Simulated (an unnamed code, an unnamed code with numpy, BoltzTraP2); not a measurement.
# LuAs (invented, zincblende type): polar coupling, polarons and model mobilities

Wanted: Fröhlich constants, polaron energies and a first estimate of mobilities in LuAs (invented, zincblende type). The cell was relaxed beforehand at this level; its volume lies 34.6 % under that of the starting entry.

Main program and level: unnamed code; DFT LDA, scalar-relativistic, plane waves, PAW.

**1. The starting structure**

It takes space group F-43m (No. 216, cubic). Conventional cell: a = 6.196 Å, b = 6.196 Å, c = 6.196 Å, α = 90.00°, β = 90.00°, γ = 90.00°. Nearest to Lu lie 4 As at 2.68 Å. Nearest to As lie 4 Lu at 2.68 Å. Farther neighbours are not listed.

**2. Tight relaxation**

The runs that follow take small differences, which need a base closer to rest than an ordinary relaxation gives.

input.yaml reads:

```yaml
crystal:
  lattice:
    - [0.0, 3.0979231816, 3.0979231816]
    - [3.0979231816, 0.0, 3.0979231816]
    - [3.0979231816, 3.0979231816, 0.0]
  atoms:
    - { symbol: Lu, position: [0.0, 0.0, 0.0] }
    - { symbol: As, position: [0.75, 0.75, 0.75] }
kpoints:
  mp_grid: { grid: [8, 8, 8] }
hamiltonian:
  xc: lda
scf:
  occupations: { method: fixed }
output:
  forces: true
  stress: true
  eigenvalues: true
relax:
  adjacent_minimum: "off"
  f_tol: 0.001
  max_steps: 60
  cell: { stress_tol: 0.01 }
```

Started as:

```sh
dft run input.yaml --threads 2 --pin off --max-ram 5120MiB --backend cpu --events-out ev --progress --plain --runs-dir out
```

Numbers of over 12 decimals in the logs are rounded to 6 here.

What it wrote:

```text
Engine: dft, aarch64-unknown-linux-gnu
Pseudopotentials: kind: paw
Pseudopotential: Lu, paw, valence charge 25, recommended cutoff 420 eV (normal), Lu.paw
Pseudopotential: As, paw, valence charge 15, recommended cutoff 420 eV (normal), As.paw
Functional definition: SPW92
  exchange = slater_x
  correlation = pw_c
Crystal: 2 atoms, lattice volume = 59.462 Å³
Basis set: ecut = 420 eV, 1211 PW (Γ)
[...]
--- Relaxed structure (3 steps of the walk, 3 accepted, 1 SCFs on fresh bases) ---
  F+E_penalty+E_count = -19268.37173333 eV   max|allowed force component| = 1.261e-16 eV/Å   (the final SCF, on the basis selected at the relaxed cell)
  cell:  # Å, volume = 59.4203 Å³
    - [0, 3.097192, 3.097192]
    - [3.097192, 0, 3.097192]
    - [3.097192, 3.097192, 0]
  atoms:
    - { symbol: Lu, position: [0, 0, 0] }
    - { symbol: As, position: [0.75, 0.75, 0.75] }
[key lines of the parts left out:]
SCF converged after 6 iterations
Free energy (F): -19268.371733 eV
Fermi energy:    8.196917 eV
P = ⅓ Tr σ = -0.0002 GPa (-0.002 kbar)
```

The job ended after 10 s (2 threads of Arm Neoverse V2, shared host; peak memory 0.37 GiB; 20 s of CPU time).

Little changed from the start: no atom moved by 0.005 Å and no cell edge by 0.1 %.

This step gave:

```
free energy                         : -19268.3717 eV
pressure                            : -2.46e-4 GPa
energy per atom                     : -9634.1859 eV
volume per atom                     : 29.71 Å³
VBM k                               : 0, -0.5, -0.5
CBM k                               : 0, -0.5, -0.5
gap on the ground-state mesh        : 1.466 eV
direct gap on the ground-state mesh : 1.466 eV
```

**3. Curvature at the band edges**

The curvature is taken from levels at small steps around each extremum, in 13 directions and at two step lengths.

input.yaml reads:

```yaml
crystal:
  lattice:
    - [0.0, 3.0971923875, 3.0971923875]
    - [3.0971923875, 0.0, 3.0971923875]
    - [3.0971923875, 3.0971923875, 0.0]
  atoms:
    - { symbol: Lu, position: [0.0, 0.0, 0.0] }
    - { symbol: As, position: [0.75, 0.75, 0.75] }
kpoints:
  mp_grid: { grid: [8, 8, 8] }
hamiltonian:
  xc: lda
scf:
  occupations: { method: gaussian, width: 0.01 }
  n_extra_bands: 8
output:
  eigenvalues: true
  eigenstates:
    kpoints:
      - [0.0, -0.5, -0.5]
      - [0.0, -0.496056532, -0.496056532]
      - [0.003943468, -0.5, -0.496056532]
      - [0.003943468, -0.496056532, -0.5]
      - [0.002788453, -0.497211547, -0.494423094]
      - [-0.002788453, -0.497211547, -0.5]
      - [0.002788453, -0.494423094, -0.497211547]
      - [-0.002788453, -0.5, -0.497211547]
      [... 98 more points cut here ...]
checkpoint:
  read: start.run
  write: ck
  compress: false
  write_wavefunctions: false
  write_every: 100000
```

What it wrote:

```text
[...]
Crystal: 2 atoms, lattice volume = 59.420 Å³
Basis set: ecut = 420 eV, 1211 PW (Γ)
Bands: 28, of which v1, the nominal top of the filled ones, is band 20 counted from 1 (19 counted from 0)
Symmetry: 24 space group operations
[...]
k-points: 29 of 512 (time reversal used)
[...]
--- Band table (eV; the first three rows and the last of 29) ---
  k-point 0: bands = [... 16 lower, 4.2094, 7.4352, 7.4352, 7.4352, 10.7826, 11.8231, 11.8231, 15.8729, ... 4 higher]
  k-point 1: bands = [... 16 lower, 4.2117, 7.0366, 7.4934, 7.4934, 11.4564, 11.7147, 11.7147, 15.2374, ... 4 higher]
  k-point 2: bands = [... 16 lower, 4.2151, 6.4068, 7.6168, 7.6168, 11.6427, 11.6427, 12.5789, 13.8034, ... 4 higher]
  k-point 28: bands = [... 16 lower, 4.2156, 6.5288, 6.6988, 8.0766, 9.8633, 11.7449, 12.4815, 13.2534, ... 4 higher]
[key lines of the parts left out:]
SCF converged after 2 iterations
Free energy (F): -19268.371733 eV
Fermi energy:    8.930030 eV
```

It took 9.5 s on 2 threads; peak memory 0.35 GiB; 19 s of CPU time.

Numbers from this step:

- gap: 1.466 eV
- least direct gap at the extrema: 1.466 eV

Principal masses from central differences at 0.008 and 0.03 1/Å; none where several bands meet, where no mass tensor could be fitted or where the gap at the point is too small for a parabola. Band extrema:

| band | point | k1 | k2 | k3 | valleys in the zone | degeneracy | E - E_VBM (eV) | direct gap there (eV) | m1 (m_e) | m2 (m_e) | m3 (m_e) | DOS mass of one valley (m_e) | conductivity mass (m_e) | non-parabolicity (1/eV) |
| --- | --- | --- | --- | --- | --- | --- | --- | --- | --- | --- | --- | --- | --- | --- |
| conduction | X | 0 | -0.5 | -0.5 | 3 | 1 | 1.466 | 1.466 | 1.65 | 1.84 | 1.84 | 1.77 | 1.77 | - |
| valence | X | 0 | -0.5 | -0.5 | 3 | 2 | 0 | 1.466 | - | - | - | - | - | - |

The refined gap is 1.466 eV, within a few meV of the value on the ground-state mesh. Spin–orbit coupling is left out, and with these heavy atoms it can move the edges and change the masses.

**4. Deformation potentials**

Levels of different cells share no zero. Differences between bands need none; single edges are taken against the potential at the nuclei and a deep semicore band.

This step: DFT LDA, scalar-relativistic, plane waves, PAW (unnamed code with numpy post-processing).

This step gave:

```
bulk modulus                            : 59.2 GPa
conduction volume potential             : 4.069 eV, from the deepest semicore band
valence volume potential                : 2.573 eV, from the deepest semicore band
C11                                     : 63.3 GPa
C12                                     : 57.1 GPa
C44                                     : 10.9 GPa
Ξu of the X valleys                     : -2.617 eV, Herring-Vogt Xi_u of that conduction valley
volume deformation potential of the gap : 1.496 eV, dE_gap/dlnV
pressure coefficient of the gap         : -25.3 meV/GPa
```

Central differences at +-0.005; hydro per unit volume strain; trig: xy = yz = xz; mean over a degenerate set; potential at the nuclei: smooth potential under a Gaussian of 0.2 Å, mean over atoms; neither reference gives absolute potentials. Deformation, by row:

| strain | band | point | kx (Å⁻¹) | ky (Å⁻¹) | kz (Å⁻¹) | dE/d(strain), from the electrostatic potential at the nuclei (eV) | the same from the deepest semicore band (eV) | lowest branch less the mean (eV) | highest branch less the mean (eV) |
| --- | --- | --- | --- | --- | --- | --- | --- | --- | --- |
| hydro | conduction | X | -1.014 | 0 | 0 | 2.608 | 4.069 | - | - |
| hydro | valence | X | -1.014 | 0 | 0 | 1.112 | 2.573 | 0 | 0 |
| zz | conduction | X | -1.014 | 0 | 0 | 3.484 | 4.942 | - | - |
| zz | conduction | X | 0 | 0 | -1.014 | 0.867 | 2.324 | - | - |
| zz | valence | X | -1.014 | 0 | 0 | -0.223 | 1.235 | -0.742 | 0.742 |
| zz | valence | X | 0 | 0 | -1.014 | 3.794 | 5.252 | 0 | 0 |
| trig | conduction | X | -1.014 | 0 | 0 | -0.016 | -0.016 | - | - |
| trig | valence | X | -1.014 | 0 | 0 | 0.003 | 0.003 | -6.535 | 6.535 |

One per cent more volume, by uniform scaling, moves the gap of 1.47 eV by +15 meV.

**5. Linear response at Γ**

Polar scattering is set by the two dielectric constants and the longitudinal optical modes, which linear response at the zone centre gives.

This step: DFT LDA, scalar-relativistic, plane waves, PAW (unnamed code).

input.yaml, the sections that differ from step 3:

```yaml
scf:
  occupations: { method: fixed }
output:
  eigenvalues: true
phonons:
  method: dfpt
  dielectric: true
  rigid_motions: translations
# crystal, kpoints, hamiltonian: as in step 3
# checkpoint: removed
```

What it wrote:

```text
[...]
Crystal: 2 atoms, lattice volume = 59.420 Å³
Basis set: ecut = 420 eV, 1211 PW (Γ), exchange–correlation on 60×60×60 points (8 copies of the dense FFT grid, shifted against one another)
Bands: 24, of which v1, the nominal top of the filled ones, is band 20 counted from 1 (19 counted from 0)
[... 1 set-up line as in the run before ...]
k-points: 95 of 512 (irreducible under 4 space group operations, time reversal used)
[...]
optical modes at Γ + LO–TO along q̂ = [1.0000, 0.0000, 0.0000]:
      ω (cm⁻¹)  modes    IR ((D/Å)²/amu)
[...]
optical modes at Γ + LO–TO along q̂ = [0.0000, 1.0000, 0.0000]:
      ω (cm⁻¹)  modes    IR ((D/Å)²/amu)
        195.69      2             6.1314
        229.70      1             3.0657
  optical modes at Γ + LO–TO along q̂ = [0.0000, 0.0000, 1.0000]:
      ω (cm⁻¹)  modes    IR ((D/Å)²/amu)
        195.69      2             6.1314
        229.70      1             3.0657
[key lines of the parts left out:]
SCF converged after 8 iterations
Free energy (F): -19268.371734 eV
Fermi energy:    8.196915 eV
```

The job ended after 72 s (2 threads; peak memory 0.77 GiB).

Numbers from this step:

| Property | Result |
| --- | --- |
| CBM k | -0.5, 0, -0.5 |
| Γ frequencies | 0, 0, 0, 195.7, 195.7, 195.7 cm⁻¹ (negative: imaginary), no LO-TO term |
| point group | -43m |

ε∞:

```
7.61 0.00 0.00
0.00 7.61 0.00
0.00 0.00 7.61
```

ε₀ (ions relaxed, fixed cell):

```
10.48  0.00  0.00
 0.00 10.48  0.00
 0.00  0.00 10.48
```

Born charge (rows field, columns displacement) (e), principal values of the symmetric part by kind of site:

| atom | atoms with these values | low | middle | high | mean |
| --- | --- | --- | --- | --- | --- |
| Lu1 | 1 | 2.64 | 2.64 | 2.64 | 2.64 |
| As2 | 1 | -2.64 | -2.64 | -2.64 | -2.64 |

In full for Lu1:

```
2.64 0.00 0.00
0.00 2.64 0.00
0.00 0.00 2.64
```

Transverse modes. Lines of the infrared spectrum (strongest = 100):

| position (cm⁻¹) | label | IR intensity ((D/A)^2/amu), degenerate modes summed, relative |
| --- | --- | --- |
| 196 | T2 | 100 |

No LO-TO term; unit eigenvectors of the mass-weighted matrix. Modes at Γ, with each element's share of the kinetic energy:

| mode | frequency (cm⁻¹) | symmetry | Lu % | As % |
| --- | --- | --- | --- | --- |
| 1 | 0.0 | T2 | 70 | 30 |
| 2 | 0.0 | T2 | 70 | 30 |
| 3 | 0.0 | T2 | 70 | 30 |
| 4 | 195.7 | T2 | 30 | 70 |
| 5 | 195.7 | T2 | 30 | 70 |
| 6 | 195.7 | T2 | 30 | 70 |

Displacements in mode 5 (195.7 cm⁻¹), the largest set to 1:
```
Lu1  0.00 -0.43 -0.03
As2  0.00  1.00  0.07
```

The ions raise the dielectric constant from 7.61 to 10.5, as means over the axes. At Γ itself the modes leave out the LO-TO term; with it the longitudinal polar modes lie above their transverse partners.

**6. Polaron and mobility models**

The masses and dielectric data now enter closed formulas: Feynman's polaron for polar coupling.

This step: DFT LDA, scalar-relativistic, plane waves, PAW (unnamed code with numpy post-processing).

This step gave:

```
Fröhlich estimate of the gap shift : -60.9 meV, zero-point, weak-coupling estimate
```

Isotropic Froehlich model, one effective LO mode; binding, v, w, mass and radius near 0 K, while the mobility takes v and w at 300 K. Polarons, by row:

| carrier | Froehlich alpha | alpha hw (meV) | Feynman binding energy (meV) | v | w | model mass v²/w² (band masses) | radius (Å) | Hellwarth mobility at 300 K (cm²/Vs) |
| --- | --- | --- | --- | --- | --- | --- | --- | --- |
| electron | 1.05 | 29.9 | 30.4 | 3.06 | 2.81 | 1.19 | 21.5 | 16.6 |
| hole | 1.09 | 31 | 31.6 | 3.07 | 2.8 | 1.2 | 20.3 | 13.4 |

Polar modes alone. The electron mobility, Hellwarth polaron by temperature:

| temperature (K) | electron mobility, Hellwarth polaron (cm²/Vs) |
| --- | --- |
| 100 | 87.6 |
| 150 | 37.8 |
| 200 | 25.1 |
| 300 | 16.6 |
| 400 | 13.3 |
| 500 | 11.4 |
| 700 | 9.39 |

Polar modes alone. The hole mobility, Hellwarth polaron by temperature:

| temperature (K) | hole mobility, Hellwarth polaron (cm²/Vs) |
| --- | --- |
| 100 | 70.8 |
| 150 | 30.5 |
| 200 | 20.3 |
| 300 | 13.4 |
| 400 | 10.7 |
| 500 | 9.27 |
| 700 | 7.62 |

Formulas: α = (e²/4πε₀ħ)(1/ε∞ − 1/ε₀)√(m/2ħω) with the density-of-states mass of one valley; Feynman's variational v and w at temperature (Ōsaka), with Hellwarth's mobility on the conductivity mass; acoustic rate ∝ D² kT g(E)/C; Brooks–Herring impurities; elastic rates added at each energy, and the polar term solved with its in-scattering on Rode's ladder of energies E ± ħω; hydrogenic level 13.6 eV · m/ε₀² on the conductivity mass.

The models took:

| Quantity | Value |
| --- | --- |
| masses from | DFT LDA, scalar-relativistic, plane waves, PAW  |
| coupling from | DFT LDA, scalar-relativistic, plane waves, PAW  |
| ε∞ | 7.605  |
| ε static | 10.48  |
| LO energy | 28.48 meV, effective (Hellwarth-Biaggio B) |
| longitudinal modulus | 69.5 GPa |
| potential reference | deepest semicore band  |
| electron DOS mass | 1.77 m_e, one valley and band |
| electron conductivity mass | 1.77 m_e |
| electron valleys or bands | 3  |
| hole DOS mass | 1.91 m_e, one valley and band |
| hole conductivity mass | 2.09 m_e |
| hole valleys or bands | 6  |

**7. Summary of results**

* electron polaron: α = 1.05, binding 30.4 meV, Hellwarth mobility (polar modes) 16.6 cm²/Vs at 300 K
* hole polaron: α = 1.09, binding 31.6 meV, Hellwarth mobility (polar modes) 13.4 cm²/Vs at 300 K
* Fröhlich estimate of the gap shift: -60.9 meV, zero-point, weak-coupling estimate

In words: Both carriers couple with intermediate strength, and form large polarons of raised mass. No relaxation-time mobility is given for the electron: the model takes no shear part into its acoustic potential for this edge. No relaxation-time mobility is given for the hole: the model takes no shear part into its acoustic potential for this edge. The continuum model cannot tell whether a carrier traps itself on a few atoms, as holes do in many halides and oxides. These are closed-form models on parabolic, isotropic bands, good for trends. They leave out intervalley, optical deformation and piezoelectric scattering, so where polar coupling is weak the mobilities can be several times too high, for holes up to ten times. Semilocal functionals usually give gaps that are too small, and light masses that are too light along with them. Spin–orbit coupling is left out, which can shift and split bands of the heavier elements. The structure was built on a prototype and is not known to exist; its stability against other structures was not tested.

[Launcher and loader lines and one remark on files are left out of these logs.]

[Logs are printed without paths, hosts, clocks, repeated set-up lines and the standing remarks that a program may print on its own settings, such as how far it seeks lower states.]

[Hosts, paths, dates, database ids (printed as entryN), source tags and the programs' standing remarks are cut or masked in the printed files.]
